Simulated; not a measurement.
## Te on Ta(110), shortbridge start, 2x2 cell: work function, bands and core levels

What would XPS and UPS show for Te on Ta(110), shortbridge start, 2x2 cell?

Program: an electronic-structure code. Level of theory: DFT, PBE, plane-wave PAW, default files, scalar-relativistic. Results are calculated unless marked as measured.

This is a report of a sequence of runs, with most program output left out.

## (1) The structure

The cell holds 4 atoms: 4 Ta. Its edges and angles: a = 3.310 Å, b = 2.867 Å, c = 22.022 Å, α = 90.0°, β = 90.0°, γ = 54.7°. It derives from Ta. Vacuum lies along c.

## (2) The clean face

The clean face is the reference for what the added atoms change.

input.yaml reads:

```yaml
crystal:
  lattice:
    - [3.31, 0.0, 0.0]
    - [1.655, 2.3405234457, 0.0]
    - [0.0, 0.0, 22.0215703372]
  atoms:
    - { symbol: Ta, position: [0.0, 0.0, 0.659424833] }
    - { symbol: Ta, position: [0.5, 0.0, 0.553141611] }
    - { symbol: Ta, position: [0.0, 0.0, 0.446858389] }
    - { symbol: Ta, position: [0.5, 0.0, 0.340575167] }
kpoints:
  mp_grid: { grid: [16, 16, 1] }
scf:
  occupations: { method: fermi_dirac, width: 0.05 }
  n_extra_bands: 12
hamiltonian:
  xc: pbe
  pseudopotentials: { kind: paw }
output:
  forces: true
  write_potential: true
  volumetric_format: []
  dos:
    projected: true
    de: 0.05
    e_range: [-30, 12]
    method: { smearing: { sigma: 0.1, scheme: gaussian } }
efield:
  axis: 3
  dipole_correction: true
relax:
  f_tol: 0.03
  max_steps: 50
  constraints: [{ sites: [2, 3] }]
```

Run with:

```console
$ dft run input.yaml --threads 8 --pin off --max-ram 20480MiB --backend cpu --events-out ev --progress --plain --runs-dir out
```

Wall time 18 s (8 threads of Arm Neoverse V1, shared host); peak memory 0.85 GiB; 2.2 min of CPU time.

Relaxation path:

```
step  energy less that of the first step (eV)  largest force component (eV/Å)
   1                                   0.0000                          0.4476
   2                                   0.0219                          0.8236
   3                                  -0.0223                          0.0203
```

Relaxation step 2 was tried and not accepted.

The run keeps the 4 symmetry operations that it works with, so distortions that break them were not tested.

The atoms that moved most (Å):

```csv
atom,dx,dy,dz,length
Ta1,0.000,0.000,-0.096,0.096
```

This step gave:

```yaml
free_energy: -39726.7243 eV
energy_at_zero_smearing: -39726.7029 eV
smearing_term_ts: 0.04288 eV
fermi_energy: 5.290 eV
symmetry_operations: 4
zero_of_energy: Fermi level
share_of_occupied_states_in_no_projected_shell: 0.018 of the occupied states in the window
dos_at_the_fermi_level: 5.109 states/eV/cell
work_function_upper_face: 4.795 eV
work_function_lower_face: 4.861 eV
```

This run's widths, added to any smearing of the DOS itself: Gaussian 0.35 eV, Lorentzian 0.1 eV plus 0.08 an eV of depth. Intensity against binding energy, zero at the Fermi level; values in % of the maximum within 13 eV:

```csv
binding energy (eV),21.2 eV,60 eV,1486.7 eV,5414.7 eV,9251.7 eV
-1.0,1.82,1.85,1.85,1.91,2.01
-0.5,4.16,4.25,4.23,4.36,4.57
0.0,46.4,47.6,47.2,48.8,51.3
0.5,90.4,93.7,91.1,93.4,96.8
1.0,95.7,97.0,95.8,96.4,97.2
1.5,84.9,84.7,84.7,84.4,84.1
2.0,37.7,38.3,37.7,38.1,38.8
2.5,41.8,41.7,42.8,44.3,46.7
3.0,46.8,46.6,48.6,51.6,56.3
3.5,33.0,33.2,35.4,39.3,45.5
4.0,21.3,21.3,24.1,28.4,35.3
4.5,10.3,10.5,12.8,16.8,23.1
5.0,4.67,4.90,6.72,10.0,15.1
5.5,2.42,2.62,4.09,6.75,10.9
6.0,1.48,1.65,2.88,5.12,8.58
6.5,0.931,1.06,1.94,3.55,6.05
7.0,0.628,0.714,1.35,2.49,4.25
7.5,0.462,0.511,0.873,1.53,2.54
8.0,0.360,0.380,0.530,0.801,1.22
8.5,0.293,0.304,0.384,0.529,0.755
9.0,0.245,0.252,0.304,0.400,0.549
```

The planar mean, electrostatic potential oscillates, so the rows of the table below give means over windows of 1 Å about each position, cut where the curve ends. Its maxima inside the range that stand out by 2 % of the span (Å: eV): 8.7: -1.26, 11.0: -1.24, 13.4: -2.26. Its minima: 7.5: -19.7, 9.8: -19.5, 12.2: -19.5, 14.4: -19.6.

From the Fermi level. Planar mean, electrostatic potential against z; means over each step:

z (Å), planar mean, electrostatic potential (eV) and a bar from the least value:
```
        0        4.8 ##############################
        1        4.9 ##############################
        2        4.9 ##############################
        3        4.9 ##############################
        4        4.8 ##############################
        5        4.6 ##############################
        6        2.1 ##########################
        7      -11.7 ######
        8      -11.5 ######
        9       -5.9 ##############
       10      -15.8 
       11       -3.7 ##################
       12      -15.6 
       13       -6.6 #############
       14      -12.8 ####
       15      -10.4 ########
       16        2.5 ###########################
       17        4.6 ##############################
       18        4.8 ##############################
       19        4.8 ##############################
       20        4.8 ##############################
       21        4.8 ##############################
```

Recipe: projected DOS times atomic cross section and asymmetry factor (linear light, 0° from the polarisation), occupied states only, Fermi edge at 77 K, a Lorentzian width of 0.1 eV growing by 0.08 eV per eV of binding energy, and a resolution of 0.35 eV. Each atom is damped by exp[−depth/(λ cos θ)], θ = 45° from the normal, λ from the universal curve. The files freeze Ta 4f, so the spectra stop above those lines. Curves are cut 10 eV under the photon energy, above any shell that the free atom's threshold puts out of reach, or at the lower edge of the window: 9.2 eV at 21.2 eV, 9.2 eV at 60 eV, 9.2 eV at 1486.7 eV, 9.2 eV at 5414.7 eV and 9.2 eV at 9251.7 eV. Matrix elements of the solid and inelastic losses aren't modelled, nor non-dipole terms, which matter above 3 keV.

Share of each shell in the spectrum's area (%), by photon energy:

```
shell  21.2 eV  60 eV  1486.7 eV  5414.7 eV  9251.7 eV
Ta 6s      0.0    0.7        4.8       11.6       20.6
Ta 5d     99.6   99.2       94.9       87.8       78.4
```

Cross sections used, in Mb an electron:

```csv
shell,21.2 eV,60 eV,1486.7 eV,5414.7 eV,9251.7 eV
Ta 6s,0.025,0.013,2.3e-4,2.4e-5,8.5e-6
Ta 5d,5.2,0.43,0.0012,5.2e-5,1.0e-5
```

At the Fermi level the DOS is 5.11 states/eV a cell, and on the broadened curves Ta 5d holds 84 % of the total there.

## (3) Relaxation

System of this step: Ta16Te. The cell holds 17 atoms: 1 Te and 16 Ta. Its edges and angles: a = 6.620 Å, b = 5.733 Å, c = 24.072 Å, α = 90.0°, β = 90.0°, γ = 54.7°. It derives from Ta. How the cell was made: adsorbate; added: Te; site: shortbridge; coverage 0.25 monolayer; cell: 2x2; on one face. Regions: ad, 1 atom (1 Te); L1, 4 atoms (4 Ta); L2, 4 atoms (4 Ta); L3, 4 atoms (4 Ta); rest, 4 atoms (4 Ta). Vacuum lies along c.

The cut or typed positions aren't at rest, and spectra shift with geometry, so the relaxation comes first. 8 atoms are held to stand for the bulk. A dipole correction cancels the field between unlike faces.

input.yaml reads:

```yaml
crystal:
  lattice:
    - [6.62, 0.0, 0.0]
    - [3.31, 4.6810468915, 0.0]
    - [0.0, 0.0, 24.0715703372]
  atoms:
    - { symbol: Te, position: [0.000278293, 0.25, 0.688429135] }
    - { symbol: Ta, position: [0.0, 0.0, 0.603266431] }
    - { symbol: Ta, position: [0.5, 0.0, 0.603266431] }
    - { symbol: Ta, position: [0.0, 0.5, 0.603266431] }
    - { symbol: Ta, position: [0.5, 0.5, 0.603266431] }
    - { symbol: Ta, position: [0.75, 0.5, 0.506034576] }
    - { symbol: Ta, position: [0.25, 0.5, 0.506034576] }
    - { symbol: Ta, position: [0.75, 0.0, 0.506034576] }
    - { symbol: Ta, position: [0.25, 0.0, 0.506034576] }
    - { symbol: Ta, position: [0.0, 0.0, 0.408802721] }
    - { symbol: Ta, position: [0.5, 0.0, 0.408802721] }
    - { symbol: Ta, position: [0.0, 0.5, 0.408802721] }
    - { symbol: Ta, position: [0.5, 0.5, 0.408802721] }
    - { symbol: Ta, position: [0.75, 0.5, 0.311570865] }
    - { symbol: Ta, position: [0.25, 0.5, 0.311570865] }
    - { symbol: Ta, position: [0.75, 0.0, 0.311570865] }
    - { symbol: Ta, position: [0.25, 0.0, 0.311570865] }
kpoints:
  mp_grid: { grid: [6, 6, 1] }
scf:
  occupations: { method: fermi_dirac, width: 0.05 }
  n_extra_bands: 14
hamiltonian:
  xc: pbe
  pseudopotentials: { kind: paw }
output:
  forces: true
  write_potential: true
  volumetric_format: []
efield:
  axis: 3
  dipole_correction: true
relax:
  f_tol: 0.03
  max_steps: 45
  constraints: [{ sites: [9, 10, 11, 12, 13, 14, 15, 16] }]
```

The job ended after 7.9 min (8 threads; peak memory 4 GiB; 62 min of CPU time).

The steps of the relaxation:

```
step  energy less that of the first step (eV)  largest force component (eV/Å)
   1                                   0.0000                          5.0537
   2                                  -0.7379                          0.4595
   3                                  -0.5757                          0.5292
   4                                  -0.7781                          0.0615
   5                                  -0.7894                          0.1060
   6                                  -0.8295                          0.2487
   7                                  -0.9293                          0.4078
   8                                  -1.0761                          0.4755
   9                                  -1.2075                          0.4734
  10                                  -1.3208                          0.3290
  11                                  -1.3789                          0.1784
  12                                  -1.4019                          0.0267
  13                                  -1.4019                          0.0267
  14                                  -1.4032                          0.0366
  15                                  -1.4039                          0.0105
  16                                  -1.4039                          0.0105
```

Relaxation step 3 was tried and not accepted.

The atoms that moved most (Å):

| atom | dx | dy | dz | length |
| --- | --- | --- | --- | --- |
| Te1 | 0.825 | -1.171 | 0.026 | 1.433 |
| Ta2 | -0.160 | 0.007 | -0.042 | 0.165 |
| Ta3 | 0.159 | -0.004 | -0.043 | 0.165 |
| Ta5 | -0.015 | 0.057 | -0.082 | 0.101 |
| Ta4 | 0.015 | -0.057 | -0.081 | 0.100 |
| Ta8 | 0.000 | 0.000 | -0.061 | 0.061 |
| Ta9 | 0.000 | 0.000 | 0.042 | 0.042 |
| Ta7 | 0.000 | 0.000 | -0.014 | 0.014 |

This step gave:

* free energy: -165889.5873 eV
* energy at zero smearing: -165889.4911 eV
* smearing term TS: 0.1924 eV
* Fermi energy: 5.049 eV
* symmetry operations: 1
* work function, upper face: 4.662 eV
* work function, lower face: 4.834 eV

The relaxation ends 83 meV an atom lower, with a largest force component of 0.011 eV/Å on the free atoms. For the work function, upper face, step 2 gave 4.79 eV; this run, with 17 atoms, gives 4.66 eV (-3 %).

## (4) Bands by layer

This is the main run. States are solved along the surface zone's path and weighed by where they lie along the normal, since photoemission sees the top layers. The cell holds 4 small cells, so the bands are unfolded.

input.yaml reads:

```yaml
crystal:
  lattice:
    - [6.62, 0.0, 0.0]
    - [3.31, 4.6810468915, 0.0]
    - [0.0, 0.0, 24.0715703372]
  atoms:
    - { symbol: Te, position: [0.2500194564, -0.0001352662, 0.689508242] }
    - { symbol: Ta, position: [-0.0248517772, 0.0014426157, 0.6015029727] }
    - { symbol: Ta, position: [0.5244278713, -0.0008539026, 0.6014850523] }
    - { symbol: Ta, position: [0.0083540196, 0.4878575956, 0.5998966138] }
    - { symbol: Ta, position: [0.4915695152, 0.5122307947, 0.5998691507] }
    - { symbol: Ta, position: [0.7500306226, 0.5000279872, 0.5058123534] }
    - { symbol: Ta, position: [0.2499312199, 0.5000076759, 0.5054688534] }
    - { symbol: Ta, position: [0.7499185596, 0.0001040307, 0.5035208997] }
    - { symbol: Ta, position: [0.2499324421, 9.09473e-05, 0.5077674262] }
    - { symbol: Ta, position: [0.0, 0.0, 0.408802721] }
    - { symbol: Ta, position: [0.5, 0.0, 0.408802721] }
    - { symbol: Ta, position: [0.0, 0.5, 0.408802721] }
    - { symbol: Ta, position: [0.5, 0.5, 0.408802721] }
    - { symbol: Ta, position: [0.75, 0.5, 0.311570865] }
    - { symbol: Ta, position: [0.25, 0.5, 0.311570865] }
    - { symbol: Ta, position: [0.75, 0.0, 0.311570865] }
    - { symbol: Ta, position: [0.25, 0.0, 0.311570865] }
kpoints:
  mp_grid: { grid: [8, 8, 1] }
scf:
  occupations: { method: fermi_dirac, width: 0.05 }
  n_extra_bands: 21
hamiltonian:
  xc: pbe
  pseudopotentials: { kind: paw }
output:
  forces: true
  write_potential: true
  volumetric_format: []
  efg: { contact_densities: true }
  dos:
    projected:
      site_lists:
        adsorbate: [0]
        layer_1: [1, 2, 3, 4]
        layer_2: [5, 6, 7, 8]
        layer_3: [9, 10, 11, 12]
        other_layers: [13, 14, 15, 16]
    de: 0.05
    e_range: [-30, 12]
    method: { smearing: { sigma: 0.15, scheme: gaussian } }
  eigenstates:
    kpoints:
      - [0.0, 0.0, 0.0]
      - [-0.125, 0.0, 0.0]
      - [-0.25, 0.0, 0.0]
      - [-0.375, 0.0, 0.0]
      - [0.5, 0.0, 0.0]
      - [0.375, 0.0, 0.0]
      # [... 26 more points ...]
      - [-0.14285714, 0.14285714, 0.0]
      - [-0.07142857, 0.07142857, 0.0]
    e_range: [-8.0, 4.0]
    unfold:
      supercell_matrix: [[2, 0, 0], [0, 2, 0], [0, 0, 1]]
      layers:
        axis: 3
        edges: [0.1454, 0.433543, 0.433643, 0.56531, 0.56541, 0.855678]
efield:
  axis: 3
  dipole_correction: true
```

The job ended after 3.4 min (8 threads; peak memory 6.2 GiB; 26 min of CPU time).

This step gave:

- free energy: -165889.6074 eV
- energy at zero smearing: -165889.5166 eV
- smearing term TS: 0.1816 eV
- Fermi energy: 5.042 eV
- share of occupied states in no projected shell: 0.0175 of the occupied states in the window
- DOS at the Fermi level: 22.21 states/eV/cell
- work function, upper face: 4.665 eV
- work function, lower face: 4.842 eV

A(k,E), total over k along the path and E. Zero: Fermi level.

Values in eV⁻¹, 12 rows by 16 columns, each cell a mean:
```
0.4 0.8 1.0 0.5 3.5 2.4 2.0 0.4 1.1 0.8 0.7 2.3 1.7 1.1 1.1 0.7
1.5 0.4 2.0 3.4 3.3 2.1 0.9 1.3 0.4 2.4 3.2 1.4 0.9 1.9 1.5 1.6
2.1 2.0 3.7 3.8 4.6 1.8 1.4 2.2 2.2 3.7 4.1 4.4 2.3 1.6 2.3 2.1
1.6 4.5 3.3 2.6 2.8 2.2 1.7 1.9 4.7 3.1 2.8 3.4 2.8 2.2 3.3 1.7
3.9 2.5 1.7 1.4 0.7 1.2 1.7 3.8 2.2 1.6 1.3 1.3 3.4 3.6 3.0 3.7
1.0 1.0 0.4 0.3 0.6 2.0 1.4 1.0 0.9 0.4 0.3 0.9 2.2 4.1 3.1 1.2
1.6 1.2 0.6 0.2 1.1 2.8 3.3 1.5 1.2 0.4 0.2 1.2 2.0 1.5 1.9 2.0
2.6 1.4 1.2 0.9 1.3 1.3 2.2 2.6 1.1 1.2 1.0 1.0 1.0 0.2 0.4 2.2
0.3 1.3 0.8 1.4 0.9 0.6 0.2 0.5 1.2 1.0 1.3 1.0 0.4 0.1 0.1 0.2
0.1 0.5 0.9 0.4 0.8 0.1 0.0 0.1 0.7 0.8 0.5 0.8 0.0 0.0 0.0 0.0
0.0 0.1 0.8 0.8 0.6 0.0 0.0 0.0 0.3 0.8 0.9 0.6 0.0 0.0 0.0 0.0
0.0 0.0 0.5 1.1 0.1 0.0 0.0 0.0 0.0 0.7 0.9 0.1 0.0 0.0 0.0 0.0
```
Columns: k along the path (Å⁻¹) from 0 to 5.89 (not evenly spaced); rows upwards: E (eV) from -7.7 to 2.13.

A(k,E), top over k along the path and E. Zero: Fermi level.

Ten even steps from '0' (0.00 eV⁻¹) to '9' (1.21 eV⁻¹), each cell a mean:
```
111321145869310231116723322221
111231139663511133111532321321
531025455722252113555322354335
242135568442124114555223545232
235465579422223665458965445642
445978987632344687996875445644
345555564443234655567465346743
577655532321267665544468776455
654433212333564443322244544556
875333332245586433333234566678
223310012555322431001345698422
122210002354212221001125843531
532111112447742211111344222455
543421114244654332112323110145
354132231422245213223130000013
001314322000001222442110000000
001120101100000121110310000000
000121021000000012003000000000
000003321000000000331100000000
000000000000000000000000000000
000000000000000000000000000000
000000100000000000000000000000
```
Columns: k along the path (Å⁻¹) from 0 to 5.89 (not evenly spaced); rows upwards: E (eV) from -7.7 to 2.13.

A(k,E), middle over k along the path and E. Zero: Fermi level.

Values in eV⁻¹, 12 rows by 16 columns, each cell a mean:
```
0.09 0.13 0.28 0.15 0.87 0.54 0.47 0.08 0.20 0.23 0.19 0.50 0.29 0.29 0.26 0.15
0.31 0.07 0.71 1.47 0.93 0.47 0.19 0.26 0.09 0.92 1.32 0.41 0.22 0.23 0.26 0.32
0.78 0.54 1.14 1.03 1.40 0.39 0.41 0.77 0.62 1.13 1.15 1.33 0.62 0.26 0.36 0.77
0.52 1.47 0.81 0.50 0.78 0.85 0.70 0.64 1.50 0.71 0.56 0.98 0.88 0.69 1.02 0.57
1.31 0.86 0.52 0.46 0.20 0.30 0.55 1.28 0.73 0.50 0.41 0.38 0.81 1.11 1.10 1.24
0.19 0.22 0.07 0.04 0.18 0.53 0.27 0.19 0.20 0.06 0.04 0.25 0.84 1.61 1.07 0.26
0.31 0.32 0.18 0.03 0.31 1.05 1.01 0.30 0.33 0.11 0.04 0.34 0.71 0.59 0.72 0.44
1.02 0.39 0.37 0.30 0.37 0.36 0.85 0.95 0.30 0.38 0.32 0.27 0.36 0.04 0.14 0.96
0.15 0.46 0.20 0.37 0.23 0.26 0.05 0.22 0.40 0.24 0.35 0.23 0.20 0.02 0.02 0.06
0.02 0.25 0.20 0.10 0.28 0.06 0.01 0.02 0.29 0.18 0.12 0.31 0.01 0.01 0.01 0.01
0.01 0.02 0.34 0.20 0.28 0.01 0.01 0.01 0.12 0.27 0.25 0.27 0.01 0.01 0.01 0.01
0.01 0.01 0.25 0.50 0.04 0.00 0.00 0.01 0.01 0.34 0.43 0.04 0.00 0.00 0.00 0.01
```
Columns: k along the path (Å⁻¹) from 0 to 5.89 (not evenly spaced); rows upwards: E (eV) from -7.7 to 2.13.

A(k,E), bottom over k along the path and E. Zero: Fermi level.

Ten even steps from '0' (0.00 eV⁻¹) to '9' (2.82 eV⁻¹), each cell a mean:
```
000400035733300130002422210220
200131116412310022000544310212
320024444511141003445200122123
121025667353113003664102466331
232155479631223125558754521522
237988885311123998887963223432
126853344333112885334554235531
687544321311369644432356555456
531111100221252111110037765446
000000000121000000000013356310
001000000233200100000021465320
333200001356533310000112411433
421110002125631121000212000134
332221012012333112002111000023
132012220210013111332120000001
001202211000000211221000000000
000110101100000110000210000000
000111011000000012002000000000
000002211000000000331100000000
000010010000000000001000000000
000011010000000001111000000000
000001200000000000110000000000
```
Columns: k along the path (Å⁻¹) from 0 to 5.89 (not evenly spaced); rows upwards: E (eV) from -7.7 to 2.13.

Peaks of A(k,E) at the labelled points: for each region the eleven nearest the zero at most, each over 6 % of that point's highest, less those above the energy where the solved bands run out; weight and spread sum the levels within three half widths or 0.3 eV, so near peaks share levels. Peaks of the spectral function, the first 40 of 202 rows:

```csv
point,weight on,E (eV),A (1/eV),weight near the peak,rms spread of levels (eV)
"(½,0)",total,-2.2,2.066,0.708,0.072
"(½,0)",total,-2.06,2.021,0.708,0.072
"(½,0)",total,-1.46,10.94,3.614,0.075
"(½,0)",total,-0.82,1.893,0.437,0.078
"(½,0)",total,-0.46,1.138,0.344,0.126
"(½,0)",total,-0.02,4.283,1.548,0.114
"(½,0)",total,0.26,1.361,1.313,0.208
"(½,0)",total,0.54,1.329,0.547,0.129
"(½,0)",total,1.12,2.788,1.518,0.09
"(½,0)",total,1.28,4.025,1.518,0.09
"(½,0)",top,-2.08,1.293,0.556,0.07
"(½,0)",top,-1.7,0.688,0.502,0.103
"(½,0)",top,-1.44,1.911,0.678,0.106
"(½,0)",top,-1.06,0.338,0.157,0.096
"(½,0)",top,-0.82,0.586,0.157,0.096
"(½,0)",top,-0.48,0.51,0.14,0.074
"(½,0)",top,-0.12,0.743,0.274,0.096
"(½,0)",top,0.38,0.313,0.144,0.11
"(½,0)",top,0.54,0.408,0.144,0.11
"(½,0)",top,1.12,1.279,0.38,0.062
"(½,0)",top,1.76,0.268,0.072,0.063
"(½,0)",middle,-3.24,0.746,0.192,0.068
"(½,0)",middle,-2.06,0.481,0.113,0.062
"(½,0)",middle,-1.46,3.818,1.232,0.072
"(½,0)",middle,-0.82,0.707,0.165,0.07
"(½,0)",middle,-0.02,2.077,0.653,0.095
"(½,0)",middle,0.26,0.497,0.625,0.181
"(½,0)",middle,0.54,0.415,0.18,0.127
"(½,0)",middle,1.12,0.577,0.295,0.092
"(½,0)",middle,1.3,0.767,0.295,0.092
"(½,0)",bottom,-3.66,1.24,0.441,0.075
"(½,0)",bottom,-3.54,1.359,0.869,0.182
"(½,0)",bottom,-3.24,2.969,0.78,0.05
"(½,0)",bottom,-1.44,5.34,1.702,0.058
"(½,0)",bottom,-0.82,0.599,0.115,0.051
"(½,0)",bottom,-0.1,1.564,0.575,0.081
"(½,0)",bottom,-0.04,1.585,0.575,0.081
"(½,0)",bottom,0.26,0.624,0.468,0.207
"(½,0)",bottom,0.54,0.505,0.222,0.136
"(½,0)",bottom,1.3,2.78,0.842,0.063
```

[end of part 1 of 3]

[Logs are printed without paths, hosts, clocks, repeated set-up lines and the standing remarks that a program may print on its own settings, such as how far it seeks lower states.]

[Hosts, paths, dates, database ids (printed as entryN), source tags and the programs' standing remarks are cut or masked in the printed files.]

[Maps of the electrostatic potential energy from the program leave out the sawtooth potential of an applied field or a dipole correction, so their vacuum need not be flat; work functions include it.]
